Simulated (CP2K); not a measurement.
**Inner-shell spectrum of 2-methylfuran**

Wanted: line positions and strengths at the C K edge of 2-methylfuran.

Program: CP2K 2026.2. Level of theory: linear-response TDDFT with core-valence separation, all-electron GAPW. Results are calculated unless marked as measured.

## (1) Set-up

Bond lengths: C1–C2 1.476 Å, C2–C3 1.378 Å, C3–C4 1.416 Å, C4–C5 1.375 Å, C2–O6 1.363 Å, C5–O6 1.358 Å, C1–H7 1.094 Å, C1–H8 1.094 Å, C1–H9 1.094 Å, C3–H10 1.081 Å, C4–H11 1.081 Å, C5–H12 1.081 Å. Angles: C1–C2–C3 133.7°, C1–C2–O6 116.2°, C3–C2–O6 110.1°, C2–C1–H7 110.5°, C2–C1–H8 110.5°, C2–C1–H9 111.0°, H7–C1–H8 108.5°, H7–C1–H9 108.2°, H8–C1–H9 108.2°, C2–C3–C4 106.3°, C2–C3–H10 126.2°, C4–C3–H10 127.5°, C3–C4–C5 106.2°, C3–C4–H11 127.7°.

## (2) Geometry

The start structure is a rough guess, built from the bonding pattern.

File run.inp:

```
&GLOBAL
  PROJECT mol
  RUN_TYPE GEO_OPT
  PRINT_LEVEL LOW
  PREFERRED_DIAG_LIBRARY SCALAPACK
&END GLOBAL
&MOTION
  &GEO_OPT
    OPTIMIZER BFGS
    MAX_ITER 60
    MAX_FORCE 6.0E-4
    MAX_DR 6.0E-3
    RMS_DR 3.0E-3
  &END GEO_OPT
&END MOTION
&FORCE_EVAL
  &DFT
    BASIS_SET_FILE_NAME BASIS_MOLOPT_UZH
    POTENTIAL_FILE_NAME POTENTIAL_UZH
    CHARGE 0
    &MGRID
      CUTOFF 320
      REL_CUTOFF 40
    &END MGRID
    &SCF
      EPS_SCF 1.0E-6
      MAX_SCF 60
    &END SCF
    &XC
      &XC_FUNCTIONAL PBE
      &END XC_FUNCTIONAL
    &END XC
  &END DFT
  &SUBSYS
    &CELL
      ABC 13 13 13
      PERIODIC XYZ
    &END CELL
    &TOPOLOGY
      &CENTER_COORDINATES
      &END CENTER_COORDINATES
    &END TOPOLOGY
    &COORD
      C     1.892600    0.155300    0.155800
      C     0.426400    0.040600    0.034000
      C    -0.460100   -1.007400    0.160100
      C    -1.748100   -0.469300   -0.077300
      C    -1.563000    0.869100   -0.332300
      O    -0.244800    1.187600   -0.266800
      H     2.156800    0.862500    0.947900
      H     2.328300    0.508900   -0.783700
      H     2.343400   -0.812000    0.397900
      H    -0.207500   -2.032000    0.394400
      H    -2.694500   -0.990800   -0.064600
      H    -2.229600    1.687500   -0.565400
    &END COORD
    &KIND C
      BASIS_SET TZV2P-MOLOPT-PBE-GTH-q4
      POTENTIAL GTH-PBE-q4
    &END KIND
    &KIND O
      BASIS_SET TZV2P-MOLOPT-PBE-GTH-q6
      POTENTIAL GTH-PBE-q6
    &END KIND
    &KIND H
      BASIS_SET TZV2P-MOLOPT-PBE-GTH-q1
      POTENTIAL GTH-PBE-q1
    &END KIND
  &END SUBSYS
&END FORCE_EVAL
```

The run is started by

```bash
> OMP_NUM_THREADS=2 cp2k.psmp -i run.inp -o run.out
```

Numbers of over 12 decimals in the logs are rounded to 6 here.

Output:

```text
 [... set-up and first SCF ...]
    18 DIIS/Diag.  0.27E-06    1.4     0.00000040       -48.0061581783 -1.23E-12
  *** SCF run converged in    18 steps ***
  Electronic density on regular grids:        -31.9999999725        0.0000000275
  Core density on regular grids:               31.9999999978       -0.0000000022
  Total charge density on r-space grids:        0.0000000254
  Total charge density g-space grids:           0.0000000254
  Overlap energy of the core charge distribution:               2.95531e-06
[...]
Total charge density on r-space grids:        0.0000000549
  Total charge density g-space grids:           0.0000000549
  Overlap energy of the core charge distribution:               2.87148e-06
  Self energy of the core charge distribution:               -116.638070
  Core Hamiltonian energy:                                     35.674875
  Hartree energy:                                              47.290531
  Exchange-correlation energy:                                -14.334899
  Total energy:                                               -48.007559
 ENERGY| Total FORCE_EVAL ( QS ) energy [hartree]            -48.007559
```

Run time: 3.2 min. Hardware: 2 threads of Arm Neoverse V1, shared host; peak memory 1.1 GiB.

The optimisation converged. Bond lengths (Å): C1–C2 1.486, C2–C3 1.369, C2–O6 1.381, C3–C4 1.435, C4–C5 1.364, C5–O6 1.378, C–H 1.083 to 1.100.

## (3) C K edge, PBEh(45%), aug-cc-pVDZ

One atom of each bonding pattern is excited: C1 (bonded to C and 3 H), C2 (bonded to 2 C and O), C3 (bonded to 2 C and H), C4 (bonded to 2 C and H) and C5 (bonded to C, O and H).

File run.inp:

```
&GLOBAL
  PROJECT mol
  RUN_TYPE ENERGY
  PRINT_LEVEL LOW
  PREFERRED_DIAG_LIBRARY SCALAPACK
&END GLOBAL
&FORCE_EVAL
  &DFT
    BASIS_SET_FILE_NAME EMSL_BASIS_SETS
    POTENTIAL_FILE_NAME POTENTIAL
    AUTO_BASIS RI_XAS MEDIUM
    CHARGE 0
    &MGRID
      CUTOFF 300
      REL_CUTOFF 50
      NGRIDS 5
    &END MGRID
    &QS
      METHOD GAPW
    &END QS
    &POISSON
      PERIODIC NONE
      PSOLVER WAVELET
    &END POISSON
    &SCF
      SCF_GUESS ATOMIC
      EPS_SCF 1.0E-07
      MAX_SCF 60
    &END SCF
    &XC
      &XC_FUNCTIONAL
        &HYB_GGA_XC_PBEH
          _BETA 0.45
        &END HYB_GGA_XC_PBEH
      &END XC_FUNCTIONAL
      &HF
        FRACTION 0.45
        &MEMORY
          MAX_MEMORY 4800
        &END MEMORY
      &END HF
    &END XC
    &XAS_TDP
      &DONOR_STATES
        DEFINE_EXCITED BY_INDEX
        ATOM_LIST 1 2 3 4 5
        STATE_TYPES 1s 1s 1s 1s 1s
        N_SEARCH 6
        LOCALIZE
      &END DONOR_STATES
      TAMM_DANCOFF T
      N_EXCITED 30
      GRID C 150 200
      &KERNEL
        RI_REGION 3
        &XC_FUNCTIONAL
          &HYB_GGA_XC_PBEH
            _BETA 0.45
          &END HYB_GGA_XC_PBEH
        &END XC_FUNCTIONAL
        &EXACT_EXCHANGE
          FRACTION 0.45
        &END EXACT_EXCHANGE
      &END KERNEL
    &END XAS_TDP
    &LOCALIZE
    &END LOCALIZE
  &END DFT
  &SUBSYS
    &CELL
      ABC 14 14 14
      PERIODIC NONE
    &END CELL
    &TOPOLOGY
      &CENTER_COORDINATES
      &END CENTER_COORDINATES
    &END TOPOLOGY
    &COORD
      C     1.908216    0.161928    0.158897
      C     0.432689    0.037224    0.033802
      C    -0.451355   -1.000201    0.163575
      C    -1.762155   -0.468521   -0.079082
      C    -1.593539    0.858798   -0.342747
      O    -0.257627    1.191715   -0.278164
      H     2.185946    0.872030    0.951781
      H     2.363714    0.518863   -0.776779
      H     2.343732   -0.814204    0.402714
      H    -0.195682   -2.026198    0.404835
      H    -2.705317   -1.003481   -0.059023
      H    -2.268623    1.672046   -0.579809
    &END COORD
    &KIND C
      BASIS_SET aug-cc-pVDZ
      POTENTIAL ALL
    &END KIND
    &KIND O
      BASIS_SET aug-cc-pVDZ
      POTENTIAL ALL
    &END KIND
    &KIND H
      BASIS_SET aug-cc-pVDZ
      POTENTIAL ALL
    &END KIND
  &END SUBSYS
&END FORCE_EVAL
```

Output:

```text
[banner, memory and clock lines left out]
 [... set-up lines ...]
 [... banner ...]
 TOTAL NUMBERS AND MAXIMUM NUMBERS
  Total number of            - Atomic kinds:                                   3
                             - Atoms:                                         12
                             - Shell sets:                                    78
                             - Shells:                                        84
                             - Primitive Cartesian functions:                144
                             - Cartesian basis functions:                    204
                             - Spherical basis functions:                    192
  Maximum angular momentum of the orbital basis functions:                     2
 SCF PARAMETERS         Density guess:                                    ATOMIC
                        max_scf:                                              60
                        max_scf_history:                                       0
                        max_diis:                                              4
                        eps_scf:                                        1.00E-07
                        eps_scf_history:                                0.00E+00
                        eps_diis:                                       1.00E-01
                        eps_eigval:                                     1.00E-05
                        level_shift [a.u.]:                             0.000000
                        Mixing method:                           DIRECT_P_MIXING
                        No outer SCF
 Extrapolation method: initial_guess
 Number of electrons:                                                         44
 Number of occupied orbitals:                                                 22
 Number of molecular orbitals:                                                22
 Number of orbital functions:                                                192
 Number of independent orbital functions:                                    192
 SCF WAVEFUNCTION OPTIMIZATION
  Step     Update method      Time    Convergence         Total energy    Change
     1 P_Mix/Diag. 0.40E+00   17.7     1.32080483      -270.9062048102 -2.71E+02
     2 P_Mix/Diag. 0.40E+00    4.1     0.72361858      -269.9516001292  9.55E-01
     3 P_Mix/Diag. 0.40E+00    4.0     0.42239281      -269.5194187436  4.32E-01
     4 P_Mix/Diag. 0.40E+00    4.1     0.24905427      -269.3140703200  2.05E-01
     5 P_Mix/Diag. 0.40E+00    4.1     0.14715128      -269.2109262831  1.03E-01
     6 P_Mix/Diag. 0.40E+00    4.1     0.08671297      -269.1564742646  5.45E-02
     7 DIIS/Diag.  0.27E-02    4.1     0.05838285      -269.1265638088  2.99E-02
     8 DIIS/Diag.  0.32E-03    4.1     0.00140787      -269.0858254145  4.07E-02
     9 DIIS/Diag.  0.15E-03    4.2     0.00076045      -269.0858258437 -4.29E-07
    10 DIIS/Diag.  0.14E-03    4.1     0.00045635      -269.0858258447 -1.06E-09
    11 DIIS/Diag.  0.72E-04    4.2     0.00013032      -269.0858258761 -3.13E-08
    12 DIIS/Diag.  0.37E-05    4.1     0.00000365      -269.0858258813 -5.27E-09
    13 DIIS/Diag.  0.12E-05    4.1     0.00000167      -269.0858258814 -6.17E-11
    14 DIIS/Diag.  0.70E-06    4.2     0.00000091      -269.0858258814 -3.75E-12
    15 DIIS/Diag.  0.24E-06    4.1     0.00000026      -269.0858258814 -9.09E-13
    16 DIIS/Diag.  0.69E-07    4.0     0.00000011      -269.0858258814 -3.41E-13
    17 DIIS/Diag.  0.51E-07    4.0     0.00000005      -269.0858258814  3.98E-13
  *** SCF run converged in    17 steps ***
  Electronic density on regular grids:        -32.8154068411       11.1845931589
  Core density on regular grids:               44.0000000000       -0.0000000000
  Hard and soft densities (Lebedev):         -237.0194037686     -225.8348101757
  Total Rho_soft + Rho1_hard - Rho1_soft      -44.0000004339
  Total charge density (r-space):              -0.0000004339
  Total Rho_soft + Rho0_soft (g-space):        -0.0000005069
  Overlap energy of the core charge distribution:               1.04994e-05
  Self energy of the core charge distribution:               -226.936697
  Core Hamiltonian energy:                                    -40.303148
  Hartree energy:                                              84.027243
  Exchange-correlation energy:                                 -8.773242
  Hartree-Fock Exchange energy:                               -16.304729
  GAPW| Exc from hard and soft atomic rho1:                   -12.555688
  GAPW| local Eh = 1 center integrals:                        -48.239576
  Total energy:                                              -269.085826
  !===========================================================================!
  !                              XAS TDP                                      !
  !    Starting TDDFPT driven X-rays absorption spectroscopy calculations     !
  !===========================================================================!
  # Create and initialize the XAS_TDP environment
 LOCALIZE| The spread relative to a set of orbitals is computed
 LOCALIZE| Orbitals to be localized: Those with index between          1 and        6
 LOCALIZE| Spread defined by the Berry phase operator
 LOCALIZE| Optimal unitary transformation generated by Jacobi algorithm
[...]
[... set-up lines ...]
  XAS_TDP| Exact Exchange Kernel: Yes
  EXACT_EXCHANGE| Scale: 0.450
  EXACT_EXCHANGE| Potential : Coulomb
  EXACT_EXCHANGE| EPS_SCREENING: 1.0E-08
  XAS_TDP| Overlap matrix occupation:  1.00
  # Localizing core orbitals for better identification
    Spread Functional     sum_in -w_i ln(|z_in|^2)    sum_in w_i(1-|z_in|^2)
                          sum_in w_i(1-|z_in|^2)/n
    Initial Spread (Berry) :                 0.6385528270        0.6378162130
                                             0.1063027022
    Localization by iterative Jacobi rotation
    Localization  for spin   1 converged in      2 iterations
    Spread Functional     sum_in -w_i ln(|z_in|^2)    sum_in w_i(1-|z_in|^2)
                          sum_in w_i(1-|z_in|^2)/n
    Total Spread (Berry) :                   0.5457024399        0.5452203283
                                             0.0908700547
  # Diagonalize localized MOs wrt the KS matrix in the subspace of each excited
    atom for better donor state identification.
  # Assign the relevant subset of the    6  lowest energy MOs to excited atoms
                    Associated    Associated        Distance to   MO spread (Ang^2)
  Spin  MO index    atom index     atom kind    MO center (Ang)   -w_i ln(|z_ij|^2)
     1         2             2             C          1.244E-04           2.756E-02
     1         3             5             C          1.315E-04           2.756E-02
     1         4             1             C          2.056E-05           2.757E-02
     1         5             4             C          1.856E-05           2.757E-02
     1         6             3             C          2.056E-05           2.757E-02
  # Integrating the xc kernel on the atomic grids ...
      Excited atom, natoms in RI_REGION:
                 1                    7
                 2                   10
                 3                    9
                 4                    8
                 5                    7
  # Computing the RI 3-center Coulomb integrals ...
  # Computing the RI 3-center Exchange integrals for batch    1(/   3) of 2 atoms of kind: C
  # Start of calculations for donor state of type 1s for atom   3 of kind C
    The following localized MO(s) have been associated with the donor state(s)
    based on the overlap with the components of a minimal STO basis:
                                             Spin   MO index     overlap(sum)
                                                1          6          0.97799
    The next best overlap for spin 1 is 0.00000 for MO with index    1
    Mulliken population analysis retricted to the associated MO(s) yields:
                                                  Spin  MO index     charge
                                                     1         6      0.976
    Calculations done:
    First singlet XAS excitation energy (eV):                282.152378
  # Start of calculations for donor state of type 1s for atom   4 of kind C
    The following localized MO(s) have been associated with the donor state(s)
    based on the overlap with the components of a minimal STO basis:
                                             Spin   MO index     overlap(sum)
                                                1          5          0.98121
    The next best overlap for spin 1 is 0.00000 for MO with index    1
    Mulliken population analysis retricted to the associated MO(s) yields:
                                                  Spin  MO index     charge
                                                     1         5      0.980
    Calculations done:
    First singlet XAS excitation energy (eV):                282.021236
  # Computing the RI 3-center Exchange integrals for batch    2(/   3) of 1 atoms of kind: C
  # Start of calculations for donor state of type 1s for atom   5 of kind C
    The following localized MO(s) have been associated with the donor state(s)
    based on the overlap with the components of a minimal STO basis:
                                             Spin   MO index     overlap(sum)
                                                1          3          0.98599
    The next best overlap for spin 1 is 0.00000 for MO with index    1
    Mulliken population analysis retricted to the associated MO(s) yields:
                                                  Spin  MO index     charge
                                                     1         3      0.985
    Calculations done:
    First singlet XAS excitation energy (eV):                282.755846
  # Computing the RI 3-center Exchange integrals for batch    3(/   3) of 2 atoms of kind: C
  # Start of calculations for donor state of type 1s for atom   1 of kind C
    The following localized MO(s) have been associated with the donor state(s)
    based on the overlap with the components of a minimal STO basis:
                                             Spin   MO index     overlap(sum)
                                                1          4          0.98892
    The next best overlap for spin 1 is 0.00000 for MO with index    1
    Mulliken population analysis retricted to the associated MO(s) yields:
                                                  Spin  MO index     charge
                                                     1         4      0.988
    Calculations done:
    First singlet XAS excitation energy (eV):                284.024852
  # Start of calculations for donor state of type 1s for atom   2 of kind C
    The following localized MO(s) have been associated with the donor state(s)
    based on the overlap with the components of a minimal STO basis:
                                             Spin   MO index     overlap(sum)
                                                1          2          0.98737
    The next best overlap for spin 1 is 0.00000 for MO with index    1
    Mulliken population analysis retricted to the associated MO(s) yields:
                                                  Spin  MO index     charge
                                                     1         2      0.987
    Calculations done:
    First singlet XAS excitation energy (eV):                282.952717
  !===========================================================================!
  !     End of TDDFPT driven X-rays absorption spectroscopy calculations      !
  !===========================================================================!
 ENERGY| Total FORCE_EVAL ( QS ) energy [hartree]           -269.085826
```

Wall time 1.8 min (2 threads); peak memory 2.3 GiB.

192 basis functions. The leading line of an atom is its first one with 35 % of the strongest within 2.5 eV of its lowest line over the strength cut. The first lines with a strength over 0.0015, states within 0.01 eV together:

| atom | energy (eV) | states | strength, one atom |
| --- | --- | --- | --- |
| C1 (bonded to C and 3 H) | 284.02 | 2 | 0.0095 |
|  | 284.75 | 1 | 0.0223 |
|  | 285.13 | 1 | 0.0145 |
|  | 285.83 | 1 | 0.0025 |
|  | 286.31 | 1 | 0.0028 |
|  | 286.39 | 1 | 0.0026 |
|  | 286.43 | 1 | 0.0033 |
| C2 (bonded to 2 C and O) | 282.95 | 1 | 0.0564 |
|  | 285.90 | 1 | 0.0024 |
|  | 286.56 | 1 | 0.0091 |
|  | 286.71 | 1 | 0.0018 |
|  | 287.11 | 1 | 0.0221 |
|  | 287.46 | 1 | 0.0088 |
|  | 288.17 | 1 | 0.0018 |
| C3 (bonded to 2 C and H) | 282.15 | 1 | 0.0437 |
|  | 284.00 | 1 | 0.0083 |
|  | 284.20 | 1 | 0.0091 |
|  | 284.83 | 1 | 0.0020 |
|  | 284.97 | 1 | 0.0026 |
|  | 285.38 | 1 | 0.0028 |
|  | 285.93 | 1 | 0.0018 |
| C4 (bonded to 2 C and H) | 282.02 | 1 | 0.0469 |
|  | 284.13 | 1 | 0.0092 |
|  | 284.47 | 1 | 0.0078 |
|  | 285.80 | 1 | 0.0032 |
|  | 285.95 | 1 | 0.0030 |
|  | 286.23 | 1 | 0.0023 |
|  | 286.49 | 1 | 0.0019 |
| C5 (bonded to C, O and H) | 282.76 | 1 | 0.0528 |
|  | 285.42 | 1 | 0.0141 |
|  | 286.06 | 1 | 0.0076 |
|  | 286.42 | 1 | 0.0030 |
|  | 286.77 | 1 | 0.0109 |
|  | 286.88 | 1 | 0.0041 |
|  | 287.29 | 1 | 0.0048 |

On this uncorrected scale the thresholds (GW2X ionisation energy less its shift, from the run below) lie at C1 286.1, C2 287.5, C3 285.8, C4 285.9 and C5 287.2 eV; lines above them are discretised continuum.

Broadened with Gaussians of full width 0.5 eV, alike atoms added (oscillator strength per eV; rows of zeros left out):

| E (eV) | sum | C1 | C2 | C3 |
| --- | --- | --- | --- | --- |
| 281.50 | 0.005 | 0.000 | 0.000 | 0.001 |
| 281.75 | 0.053 | 0.000 | 0.000 | 0.014 |
| 282.00 | 0.151 | 0.000 | 0.000 | 0.063 |
| 282.25 | 0.129 | 0.000 | 0.000 | 0.073 |
| 282.50 | 0.088 | 0.000 | 0.011 | 0.022 |
| 282.75 | 0.167 | 0.000 | 0.067 | 0.002 |
| 283.00 | 0.154 | 0.000 | 0.103 | 0.000 |
| 283.25 | 0.047 | 0.000 | 0.040 | 0.000 |
| 283.50 | 0.006 | 0.001 | 0.004 | 0.001 |
| 283.75 | 0.021 | 0.008 | 0.000 | 0.009 |
| 284.00 | 0.060 | 0.018 | 0.000 | 0.026 |
| 284.25 | 0.061 | 0.013 | 0.000 | 0.025 |
| 284.50 | 0.050 | 0.023 | 0.000 | 0.009 |
| 284.75 | 0.063 | 0.047 | 0.000 | 0.007 |
| 285.00 | 0.060 | 0.044 | 0.000 | 0.009 |
| 285.25 | 0.056 | 0.027 | 0.000 | 0.008 |
| 285.50 | 0.046 | 0.009 | 0.001 | 0.008 |
| 285.75 | 0.040 | 0.007 | 0.004 | 0.006 |
| 286.00 | 0.047 | 0.009 | 0.005 | 0.006 |
| 286.25 | 0.059 | 0.018 | 0.008 | 0.009 |
| 286.50 | 0.096 | 0.030 | 0.020 | 0.019 |
| 286.75 | 0.119 | 0.028 | 0.026 | 0.024 |
| 287.00 | 0.109 | 0.017 | 0.043 | 0.015 |
| 287.25 | 0.120 | 0.032 | 0.047 | 0.008 |
| 287.50 | 0.130 | 0.051 | 0.026 | 0.013 |
| 287.75 | 0.093 | 0.033 | 0.009 | 0.014 |
| 288.00 | 0.069 | 0.019 | 0.005 | 0.007 |
| 288.25 | 0.073 | 0.017 | 0.008 | 0.012 |
| 288.50 | 0.093 | 0.020 | 0.015 | 0.018 |
| 288.75 | 0.088 | 0.023 | 0.016 | 0.009 |
| 289.00 | 0.069 | 0.025 | 0.014 | 0.003 |
| 289.25 | 0.056 | 0.013 | 0.018 | 0.007 |
| 289.50 | 0.051 | 0.006 | 0.017 | 0.015 |

(Continued in part 2 of 2.)

[Banner, clock and machine lines of the logs are left out without a mark of their own.]

[Logs are printed without paths, hosts, clocks, repeated set-up lines and the standing remarks that a program may print on its own settings, such as how far it seeks lower states.]

[Hosts, paths, dates, database ids (printed as entryN), source tags and the programs' standing remarks are cut or masked in the printed files.]
